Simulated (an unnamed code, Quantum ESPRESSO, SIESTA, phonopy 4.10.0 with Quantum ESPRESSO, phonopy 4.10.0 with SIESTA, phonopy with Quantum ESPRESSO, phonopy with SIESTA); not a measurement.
## Li3SCl (Pm-3m): zone-centre modes from displaced atoms

Aim: the zone-centre modes of Li3SCl (Pm-3m) from the forces on displaced atoms, in more than one program.

Program: Quantum ESPRESSO 7.5. Level of theory: DFT PBE, plane waves, GBRV ultrasoft pseudopotentials (first level). Results are calculated unless marked as measured.

The structure was built from a prototype and need not be the compound's stable phase.

## 1. The starting structure

The structure is cubic, space group Pm-3m (No. 221). Conventional cell: a = 5.304 Å, b = 5.304 Å, c = 5.304 Å, α = 90.00°, β = 90.00°, γ = 90.00°. Nearest to Cl lie 12 Li at 3.75 Å. Nearest to S lie 6 Li at 2.65 Å. Li has 2 S at 2.65 Å nearest. Farther neighbours and most contacts between anions are not listed.

## 2. A probe with smearing

A cheap run with smearing and empty bands tells whether the crystal has a gap, which sets the smearing width and the k meshes later on.

This step: DFT PBE, scalar-relativistic, plane waves, PAW; PAW set soft_1 (unnamed code).

Input file input.yaml:

```yaml
crystal:
  lattice:
    - [5.304, 0.0, 0.0]
    - [0.0, 5.304, 0.0]
    - [0.0, 0.0, 5.304]
  atoms:
    - { symbol: Cl, position: [0.0, 0.0, 0.0] }
    - { symbol: S, position: [0.5, 0.5, 0.5] }
    - { symbol: Li, position: [0.5, 0.5, 0.0] }
    - { symbol: Li, position: [0.5, 0.0, 0.5] }
    - { symbol: Li, position: [0.0, 0.5, 0.5] }
kpoints:
  mp_grid: { grid: [4, 4, 4] }
hamiltonian:
  xc: pbe
  pseudopotentials: { kind: paw, paw: { folder: soft_1 } }
scf:
  occupations: { method: gaussian, width: 0.1 }
output:
  forces: true
  stress: true
  eigenvalues: true
```

Launch:

```sh
$ dft run input.yaml --threads 4 --pin off --max-ram 9216MiB --backend cpu --events-out ev --progress --plain --runs-dir out
```

Planned after this: relaxing the cell, Quantum ESPRESSO PBE; displaced cells, Quantum ESPRESSO PBE (own cell); force constants by phonopy, Quantum ESPRESSO PBE (own cell); the level's own cell, SIESTA PBE DZP; forces on displaced atoms, SIESTA PBE DZP (own cell); from forces to phonons, SIESTA PBE DZP (own cell); side by side: Quantum ESPRESSO PBE GBRV ultrasoft 45 (own cell) and SIESTA PBE DZP (own cell); forces on displaced atoms, SIESTA PBE SZP; from forces to phonons, SIESTA PBE SZP; side by side: Quantum ESPRESSO PBE GBRV ultrasoft 45 (own cell) and SIESTA PBE SZP; the ladder. Settings of the main run: X PBE, P GBRV ultrasoft, cutoff 45 Ry, smearing width 0.002 Ry, 4×4×4 k-mesh, own relaxed cell on, 1×1×1 supercell, displacement 0.03 Å, n displaced cells 3.

What does the calculation give for the highest and lowest optical mode, Quantum ESPRESSO PBE GBRV ultrasoft 45 (own cell); and highest optical zone-centre mode (first level)?

With Quantum ESPRESSO PBE the optical modes of Li3SCl at the zone centre run from 147i to 560 cm⁻¹, so the structure is a saddle point at this level. Without the LO-TO term the highest polar mode is the transverse one. In the first level's cell, SIESTA PBE SZP misses Quantum ESPRESSO PBE GBRV ultrasoft 45 by 6.8 % of its highest frequency (root mean square). Each in its own relaxed cell, SIESTA PBE DZP misses Quantum ESPRESSO PBE GBRV ultrasoft 45 by 3.0 % of its highest frequency (root mean square).

```
highest and lowest optical mode, Quantum ESPRESSO PBE GBRV ultrasoft 45 (own cell) : 560 and -147 cm⁻¹
highest and lowest optical mode, SIESTA PBE DZP (own cell)                         : 593 and -140 cm⁻¹
highest and lowest optical mode, SIESTA PBE SZP                                    : 593 and -190 cm⁻¹
highest optical zone-centre mode (no LO-TO term) (first level)                     : 560.0 cm⁻¹
```

SIESTA PBE DZP (own cell) and SIESTA PBE SZP stand 5.6 % apart by the same measure. Imaginary modes count as negative numbers here; near zero a small change of the force constants moves a frequency far, so these shares overstate differences in soft modes and another measure could rank the levels otherwise. Every level has imaginary modes at the zone centre, so this structure is a saddle point. No LO-TO term was added to the displaced-cell results, so polar modes near Γ lack their splitting. These are harmonic frequencies at zero temperature: anharmonic shifts and linewidths and thermal expansion are left out. The structure is a hypothetical one, built on a prototype.

Wall times in the study that this comes from, which may hold more runs than are used here (PBE, Li3SCl, 5 atoms, k-mesh 4×4×4), all on 4 threads of Arm Neoverse V2, shared host:

| program | run | cutoff | basis | supercell | wall time |
| --- | --- | --- | --- | --- | --- |
| unnamed code | SCF | 420 eV | – | – | 0.52 s |

[Host names and launcher messages were left out of these logs when they were recorded.]

[Logs are printed without paths, hosts, clocks, repeated set-up lines and the standing remarks that a program may print on its own settings, such as how far it seeks lower states.]

[Hosts, paths, dates, database ids (printed as entryN), source tags and the programs' standing remarks are cut or masked in the printed files.]
